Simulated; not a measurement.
# Thickness series of a Mo/SiC/Mo junction, part 3 of 7

Wanted: T(E), the conductance and its decay constant for Mo/SiC/Mo. Both electrodes are Mo bcc(001); the barrier is SiC zinc blende(001) (C and C faces). In the first transport cell, after relaxation, the nearest pair of electrode and barrier is Mo–C at 2.11 Å, at a slant, at the lower face and Mo–C at 2.13 Å, at a slant, at the upper one. All share a net of side 3.097 Å, which strains the lower electrode by -1.7 % and the barrier by +0.0 %, against typed lattice constants near PBE's. The first steps treat the bulk electrodes alone.

PBE DFT, plane waves, PAW files (the session's first sound run).

So far. Step 3 (Relaxing the interfaces): The largest force component on a free atom ends at 0.0086 eV/Å. At one or more of this run's solves the program warned of density in the dipole ramp over its bound, where dipole, forces and levels can be off.

## Step 4: Transmission over a wide range of energy

This step: PBE DFT, plane waves, PAW files; ballistic transmission by layer matching between semi-infinite leads.

System of this step: Mo/SiC/Mo. The cell holds 31 atoms: 22 Mo, 5 C and 4 Si. Its edges and angles: a = 3.097 Å, b = 3.097 Å, c = 57.848 Å, α = 90.0°, β = 90.0°, γ = 90.0°. Regions: left electrode, 11 atoms (11 Mo); barrier, 9 atoms (5 C and 4 Si); right electrode, 11 atoms (11 Mo). Vacuum lies along c.

The relaxed core is set between ideal electrode layers (this cell holds 9 atomic planes between the electrodes; where that differs from the relaxed slab, whole periods were copied in or cut out without a new relaxation), which the solver continues as semi-infinite leads. A wide energy window on a coarse mesh (12×12) shows where the Fermi level lies against the barrier's bands; the projected density of states shows how far the metals' states reach in.

File input.yaml:

```yaml
crystal:
  lattice:
    - [3.097, 0.0, 0.0]
    - [0.0, 3.097, 0.0]
    - [0.0, 0.0, 57.8480914454]
  atoms:
    - { symbol: Mo, position: [0.0, 0.0, 0.1210065851] }
    - { symbol: Mo, position: [0.5, 0.5, 0.1487191558] }
    - { symbol: Mo, position: [0.0, 0.0, 0.1764317265] }
    - { symbol: Mo, position: [0.5, 0.5, 0.2041442972] }
    - { symbol: Mo, position: [0.0, 0.0, 0.2318568679] }
    - { symbol: Mo, position: [0.5, 0.5, 0.2595694386] }
    - { symbol: Mo, position: [0.0, 0.0, 0.2872820093] }
    - { symbol: Mo, position: [0.5, 0.5, 0.31499458] }
    - { symbol: Mo, position: [0.0, 0.0, 0.3427071507] }
    - { symbol: Mo, position: [0.5, 0.5, 0.3704197214] }
    - { symbol: Mo, position: [0.0, 0.0, 0.398978145] }
    - { symbol: C, position: [0.5, 0.0, 0.4237531968] }
    - { symbol: Si, position: [0.5, 0.5, 0.4421432875] }
    - { symbol: C, position: [0.0, 0.5, 0.4614989471] }
    - { symbol: Si, position: [0.0, 0.0, 0.480141386] }
    - { symbol: C, position: [0.5, 0.0, 0.4992868013] }
    - { symbol: Si, position: [0.5, 0.5, 0.5179733616] }
    - { symbol: C, position: [0.0, 0.5, 0.537118416] }
    - { symbol: Si, position: [0.0, 0.0, 0.5558151368] }
    - { symbol: C, position: [0.5, 0.0, 0.5756138168] }
    - { symbol: Mo, position: [0.0, 0.0, 0.600896317] }
    - { symbol: Mo, position: [0.5, 0.5, 0.6295802786] }
    - { symbol: Mo, position: [0.0, 0.0, 0.6572928493] }
    - { symbol: Mo, position: [0.5, 0.5, 0.68500542] }
    - { symbol: Mo, position: [0.0, 0.0, 0.7127179907] }
    - { symbol: Mo, position: [0.5, 0.5, 0.7404305614] }
    - { symbol: Mo, position: [0.0, 0.0, 0.7681431321] }
    - { symbol: Mo, position: [0.5, 0.5, 0.7958557028] }
    - { symbol: Mo, position: [0.0, 0.0, 0.8235682735] }
    - { symbol: Mo, position: [0.5, 0.5, 0.8512808442] }
    - { symbol: Mo, position: [0.0, 0.0, 0.8789934149] }
kpoints:
  mp_grid: { grid: [10, 10, 1] }
scf:
  occupations: { method: fermi_dirac, width: 0.1 }
  max_iter: 150
hamiltonian:
  xc: pbe
output:
  transmission:
    kmesh: [12, 12]
    e_range: [-3, 3]
    de: 0.1
    leads: [[4, 5], [25, 26]]
  dos: { projected: true, e_range: [-6, 5], de: 0.05 }
  write_potential: true
  write_density: true
  volumetric_format: npy
  elf: true
```

Command:

```console
$ dft run input.yaml --threads 4 --pin off --max-ram 12288MiB --backend cpu --events-out ev --progress --plain --runs-dir out
```

Numbers of over 12 decimals in the logs are rounded to 6 here.

What it wrote:

```text
[...]
Crystal: 31 atoms, lattice volume = 554.845 Å³
Basis set: ecut = 420 eV, 10913 PW (Γ)
Bands: 207, of which v1, the nominal top of the filled ones, is band 172 counted from 1 (171 counted from 0)
Symmetry: 4 space group operations
[...]
k-points: 36 of 100
[...]
SCF iter   1: F=—  HF=-112825.593182 eV  |F-HF|=—  |Δ(HF+E_count)|=         —  Δρ=1.57e-2  dr2=1.38e2  ethr=1.77e-3  ⟨swp⟩=8.1  Hψ=32343  notcnv=0
[...]
SCF iter  10: F=-112824.579159 eV  HF=-112824.579159 eV  |F-HF|=2.98e-8  |Δ(HF+E_count)|=   6.10e-8  Δρ=2.06e-6  dr2=7.77e-8  ethr=2.91e-11  ⟨swp⟩=8.1  Hψ=22011  notcnv=0
SCF 1 converged in 10 iterations: F = -112824.579159 eV  dr2 = 7.77e-8
[...]
transmission: 339 of 3381 steps passed
transmission: 677 of 3381 steps passed
[...]
transmission: 3381 of 3381 steps passed
WARN: The output density's exchange-correlation potential varies sharply where the density is thin. Do not read a vacuum level from v_tot or v_xc, or from such a field of the output density. On a cell that repeats whose density bears no net charge and no dipole along the vacuum's axis use v_es (v_loc + v_h of the components); under efield.dipole_correction with no amplitude use v_es + v_field, which holds any externa [...]
SCF converged after 10 iterations
Free energy (F): -112824.579159 eV
[...]
Internal energy: -112823.982516 eV  (E = F + TS)
E sigma→0 (E₀):  -112824.280838 eV
Entropy (-TS):   -0.596643 eV (-19.247 meV/atom)
Fermi energy:    13.858951 eV
[...]
--- Band table (eV; the first three rows and the last of 36) ---
  k-point 0: bands = [... 168 lower, 13.4035, 13.4610, 13.4849, 13.6779, 13.7325, 13.7333, 13.8042, 13.8225, ... 31 higher]
  k-point 1: bands = [... 168 lower, 13.5558, 13.5628, 13.7050, 13.7223, 13.7754, 13.8588, 13.8854, 13.9518, ... 31 higher]
  k-point 2: bands = [... 168 lower, 13.6946, 13.7202, 13.8348, 13.9088, 13.9703, 14.0558, 14.1047, 14.1071, ... 31 higher]
  k-point 35: bands = [... 168 lower, 15.0719, 15.1928, 15.3325, 15.4463, 15.5284, 15.5290, 15.8154, 15.9717, ... 31 higher]
--- Transmission ---
  basis      : 89 plane waves across, 69 finite elements along
  points     : 49, standing for a mesh of 12 x 12
  energies   : 61 from -3.000000 to 3.000000 eV about the Fermi level, 0.100000 eV apart; the leads are filled to 0.000000 eV, and channels, transmission and decay are at 0.000000 eV
  crystal 0  : Mo1, at the sites [4, 5], period 1.6031 Å, over 16.03 Å; its Hamiltonian steps by up to 50.8 meV: too much for a lead, lay more layers or, if its atoms are ordered, name the step of that order
    offset         : up to 0.0000 Å between an atom of the period and one for which it stands
    channels       : 1.402778e0 a spin
    conductance    : none, the energies end too early or step too widely for 300 K: set another output.transmission.e_range or a lower de, or, where they end at an eighth of basis.ecutwfc, a higher one
    slowest decay  : 0.0450 /Å at (0.2500, 0.1667)
[...]
channels       : 1.402778e0 a spin
[...]
slowest decay  : 0.0424 /Å at (0.2500, 0.1667)
  junction   : crystal 0 to crystal 1, 14.91 to 42.73 Å
    transmission   : 3.240301e-3 a spin
[...]
```

Run time: 7 min. Hardware: 4 threads of Arm Neoverse V2, shared host; peak memory 5.4 GiB; 24 min of CPU time.

This step gave:

| Item | Value |
| --- | --- |
| free energy | -112824.5792 eV |
| Fermi energy | 13.86 eV |
| level to which the leads are filled | 0 eV from the Fermi level |
| transmission at the Fermi level (a spin, zone mean) | 0.003240 |
| channels of the lower lead | 1.403 |
| channels of the upper lead | 1.403 |
| potential step in the lower lead | 50.8 meV |
| potential step in the upper lead | 19.3 meV |

One spin. Table of transmission, zone mean by energy, zero at the Fermi level:

```csv
energy (eV),"transmission, zone mean"
-3.00,0.193
-2.80,0.220
-2.70,0.194
-2.50,0.176
-2.40,0.179
-2.20,0.287
-2.00,0.160
-1.90,0.164
-1.70,0.148
-1.50,0.0976
-1.40,0.0665
-1.20,0.0275
-1.10,0.0202
-0.90,0.0307
-0.70,0.0104
-0.60,0.0107
-0.40,0.00664
-0.20,0.00413
-0.10,0.00463
0.00,0.00324
0.10,0.00331
0.20,0.00436
0.40,0.00684
0.60,0.00583
0.70,0.00605
0.90,0.00484
1.10,0.00592
1.20,0.00831
1.40,0.0131
1.50,0.0171
1.70,0.0228
1.90,0.00645
2.00,0.0219
2.10,0.0451
2.20,0.0282
2.40,0.0159
2.50,0.0405
2.70,0.0536
2.80,0.0550
3.00,0.0840
```

One spin. The open channels, zone mean by energy, zero at the Fermi level:

```
energy (eV)  lower lead  upper lead
      -3.00        2.53        2.48
      -2.80        1.97        1.98
      -2.70        1.91        1.83
      -2.50        1.58        1.58
      -2.40        1.66        1.55
      -2.20        1.66        1.66
      -2.00        2.30        2.19
      -1.90        2.74        2.69
      -1.70        3.10        3.05
      -1.50        2.62        2.59
      -1.40        2.26        2.26
      -1.20        1.87        1.87
      -1.10        1.93        1.93
      -0.90        1.54        1.54
      -0.70        1.62        1.62
      -0.60        1.57        1.57
      -0.40        1.60        1.60
      -0.20        1.71        1.71
      -0.10        1.54        1.54
       0.00        1.40        1.40
       0.10        1.51        1.51
       0.20        1.71        1.71
       0.40        2.12        2.12
       0.60        2.51        2.51
       0.70        2.46        2.57
       0.90        2.43        2.40
       1.10        2.62        2.46
       1.20        2.51        2.57
       1.40        2.35        2.35
       1.50        2.20        2.28
       1.70        1.92        1.81
       1.90        2.05        2.05
       2.00        1.86        1.86
       2.20        2.10        2.15
       2.40        2.58        2.56
       2.50        2.69        2.64
       2.70        2.22        2.22
       2.80        2.08        2.19
       3.00        2.25        2.28
```

Transmission over k1 and k2. At 0.0000 eV from the Fermi level.

Ten even steps from '_' (0.0000) to '@' (0.0734):
```
::__________..__________
________________________
________________________
________________________
__________..@@..________
..________..--..________
__________..@@..________
________________________
________________________
________________________
::__________..__________
==__________--__________
```
Columns: k1 (b1) from -0.5 to 0.417; rows upwards: k2 (b2) from -0.5 to 0.417.

Open channels of the lower lead over k1 and k2. At 0.0000 eV from the Fermi level.

Values, 12 rows by 12 columns:
```
2.00 2.00 0.00 0.00 0.00 3.00 4.00 3.00 0.00 0.00 0.00 2.00
0.00 0.00 0.00 0.00 0.00 1.00 3.00 1.00 0.00 0.00 0.00 0.00
0.00 0.00 0.00 0.00 0.00 2.00 2.00 2.00 0.00 0.00 0.00 0.00
2.00 0.00 0.00 0.00 2.00 2.00 2.00 2.00 2.00 0.00 0.00 0.00
4.00 3.00 1.00 2.00 2.00 4.00 4.00 4.00 2.00 2.00 1.00 3.00
4.00 4.00 3.00 2.00 2.00 4.00 4.00 4.00 2.00 2.00 3.00 4.00
4.00 3.00 1.00 2.00 2.00 4.00 4.00 4.00 2.00 2.00 1.00 3.00
2.00 0.00 0.00 0.00 2.00 2.00 2.00 2.00 2.00 0.00 0.00 0.00
0.00 0.00 0.00 0.00 0.00 2.00 2.00 2.00 0.00 0.00 0.00 0.00
0.00 0.00 0.00 0.00 0.00 1.00 3.00 1.00 0.00 0.00 0.00 0.00
2.00 2.00 0.00 0.00 0.00 3.00 4.00 3.00 0.00 0.00 0.00 2.00
2.00 2.00 0.00 0.00 2.00 4.00 4.00 4.00 2.00 0.00 0.00 2.00
```
Columns: k1 (b1) from -0.5 to 0.417; rows upwards: k2 (b2) from -0.5 to 0.417.

Projected DOS an atom over height of the atomic layer and energy from the Fermi level. Layers: Mo Mo Mo Mo Mo Mo Mo Mo Mo Mo Mo C Si C Si C Si C Si C Mo Mo Mo Mo Mo Mo Mo Mo Mo Mo Mo; projections on atoms miss part of the total, and the computed bands can run out at the top of the range; a column is the mean of 2 neighbouring layers, the last of those left over.

Values in states/eV, 22 rows by 16 columns, each cell a mean:
```
1.59 1.34 1.13 1.24 1.25 0.51 0.08 0.02 0.03 0.15 0.99 1.33 1.16 1.12 1.40 1.76
1.20 1.05 1.18 1.16 0.91 0.53 0.07 0.01 0.03 0.20 1.03 1.14 1.18 1.09 1.09 1.44
0.87 0.62 0.76 0.70 0.56 0.54 0.07 0.02 0.03 0.26 0.92 0.76 0.77 0.74 0.65 1.18
1.36 0.62 0.66 0.59 0.59 0.63 0.06 0.01 0.03 0.17 0.60 0.49 0.57 0.59 0.63 2.12
1.39 0.52 0.46 0.47 0.59 0.77 0.07 0.02 0.03 0.14 0.65 0.46 0.48 0.48 0.48 2.23
1.44 0.56 0.46 0.57 0.92 0.98 0.14 0.04 0.07 0.21 1.12 0.59 0.52 0.56 0.59 2.20
1.07 0.61 0.58 0.65 0.86 0.69 0.11 0.05 0.07 0.20 0.92 0.61 0.57 0.63 0.60 1.46
1.09 0.82 0.83 0.80 0.95 0.56 0.18 0.13 0.13 0.23 1.05 0.82 0.81 0.82 0.82 1.32
1.26 1.57 1.55 1.52 1.33 0.75 0.39 0.30 0.20 0.24 1.36 1.52 1.62 1.60 1.34 1.46
1.24 1.34 1.50 1.45 1.32 0.83 0.55 0.47 0.28 0.24 1.26 1.37 1.45 1.43 1.26 1.28
1.43 1.07 1.10 1.10 1.36 1.11 0.61 0.54 0.41 0.23 1.21 1.02 1.06 1.07 1.24 1.40
1.22 1.08 1.02 1.13 1.20 0.94 0.39 0.50 0.48 0.25 1.06 1.14 1.01 1.01 1.19 1.14
1.54 1.52 1.60 1.52 1.74 1.10 0.51 0.53 0.57 0.32 1.53 1.70 1.62 1.64 1.70 1.16
1.42 1.46 1.58 1.46 1.18 0.88 0.52 0.54 0.54 0.33 1.25 1.44 1.62 1.54 1.59 1.10
1.36 1.18 0.99 1.06 1.22 0.84 0.57 0.60 0.58 0.43 0.98 1.11 0.92 0.98 1.48 1.14
0.86 1.22 1.20 1.26 1.23 0.66 0.41 0.52 0.51 0.55 1.06 1.25 1.20 1.19 1.19 0.55
0.89 1.50 1.43 1.42 1.38 0.60 0.41 0.51 0.53 0.69 1.17 1.49 1.43 1.44 1.46 0.44
0.65 1.33 1.28 1.29 1.02 0.46 0.33 0.37 0.41 0.47 0.75 1.32 1.32 1.28 1.22 0.31
0.41 1.05 1.02 1.07 0.73 0.57 0.36 0.39 0.34 0.46 0.58 1.00 1.01 1.09 0.80 0.18
0.18 0.52 0.76 0.64 0.36 0.42 0.39 0.32 0.41 0.38 0.34 0.55 0.76 0.65 0.36 0.08
0.09 0.14 0.15 0.14 0.15 0.36 0.44 0.42 0.49 0.45 0.26 0.14 0.15 0.13 0.13 0.04
0.04 0.08 0.06 0.07 0.08 0.17 0.25 0.24 0.37 0.33 0.16 0.08 0.07 0.07 0.08 0.02
```
Columns: height of the atomic layer (Å) from 7.8 to 50.9 (not evenly spaced); rows upwards: energy from the Fermi level (eV) from -6 to 1.2.

Valence density in the ca plane at fractional y = 0.000, with atoms of Mo and C and Si within 0.2 Å of it. It is the smooth field of the valence electrons, not physical close to the nuclei.

Ten even steps from '0' (0.1 e/Å³) to '9' (6.5 e/Å³), each cell a mean:
```
72000048961000149961000000000000000000000000
20000013420000013421000000000001100000000000
00000000000000000001211000000001221000000001
00000000000000000001221000000001222000000001
00000000000000000001221000000001221000000001
10000001110000001111110000000001110000000001
51000036741000036741000000000000000000000000
82000159972000159972000000000000000000000000
```
Columns run along c (16.0 Å, from fractional 0.29 to 0.57 of the cell), rows up along a (3.1 Å). Atoms in or near the plane, at fractional coordinates: Mo at (0.34, 0.00), Mo at (0.40, 0.00), C at (0.42, 0.50), Si at (0.48, 0.00), C at (0.50, 0.50), Si at (0.56, 0.00).

Electrostatic potential energy in the ca plane at fractional y = 0.000, with atoms of Mo and C and Si within 0.2 Å of it. With pseudopotentials it is smooth inside the atoms' cores, unlike the true potential.

Ten even steps from '0' (-65 eV) to '9' (16 eV), each cell a mean:
```
99963237999999963237885100489985101489985101
99986578999999986568887534799998534799997535
99999986579999999886468888999999888999999888
99999972038999999983028999999999999999999999
99999984158999999984148999999999999999999999
99998788789999998788788767899998767899998767
99974358999999974357986312589996312689986212
99852136999999862126885000389985000489984000
```
Columns run along c (16.0 Å, from fractional 0.45 to 0.73 of the cell; values clipped at the 3rd and 97th percentile), rows up along a (3.1 Å). Atoms in or near the plane, at fractional coordinates: Si at (0.48, 0.00), C at (0.50, 0.50), Si at (0.56, 0.00), C at (0.58, 0.50), Mo at (0.60, 0.00), Mo at (0.66, 0.00), Mo at (0.71, 0.00).

ELF in the ca plane at fractional y = 0.000, with atoms of Mo and C and Si within 0.2 Å of it. It is the smooth field of the valence electrons, not physical close to the nuclei.

Values, 5 rows by 16 columns, each cell a mean:
```
0.55 0.52 0.32 0.46 0.61 0.31 0.36 0.65 0.43 0.26 0.08 0.25 0.54 0.46 0.07 0.24
0.29 0.29 0.42 0.31 0.28 0.40 0.32 0.29 0.65 0.59 0.12 0.21 0.81 0.63 0.30 0.12
0.36 0.37 0.39 0.40 0.32 0.40 0.43 0.35 0.51 0.57 0.18 0.15 0.69 0.39 0.43 0.07
0.35 0.34 0.41 0.33 0.37 0.38 0.30 0.40 0.63 0.53 0.10 0.24 0.80 0.67 0.21 0.16
0.55 0.53 0.28 0.48 0.58 0.28 0.39 0.61 0.36 0.15 0.09 0.26 0.41 0.33 0.04 0.26
```
Columns run along c (16.0 Å, from fractional 0.27 to 0.55 of the cell), rows up along a (3.1 Å). Atoms in or near the plane, at fractional coordinates: Mo at (0.29, 0.00), Mo at (0.34, 0.00), Mo at (0.40, 0.00), C at (0.42, 0.50), Si at (0.48, 0.00), C at (0.50, 0.50).

At the Fermi level the transmission is 0.0032, as a zone mean for one spin on this coarse mesh. At the Fermi level the layers of this cell's barrier hold from 0.011 to 0.36 states an eV and atom. In the worse lead the potential repeats within 51 meV, which the program flags as too much for a lead, so G carries that doubt.

(Part 3 of 7 ends here.)

[Logs are printed without paths, hosts, clocks, repeated set-up lines and the standing remarks that a program may print on its own settings, such as how far it seeks lower states.]

[Hosts, paths, dates, database ids (printed as entryN), source tags and the programs' standing remarks are cut or masked in the printed files.]
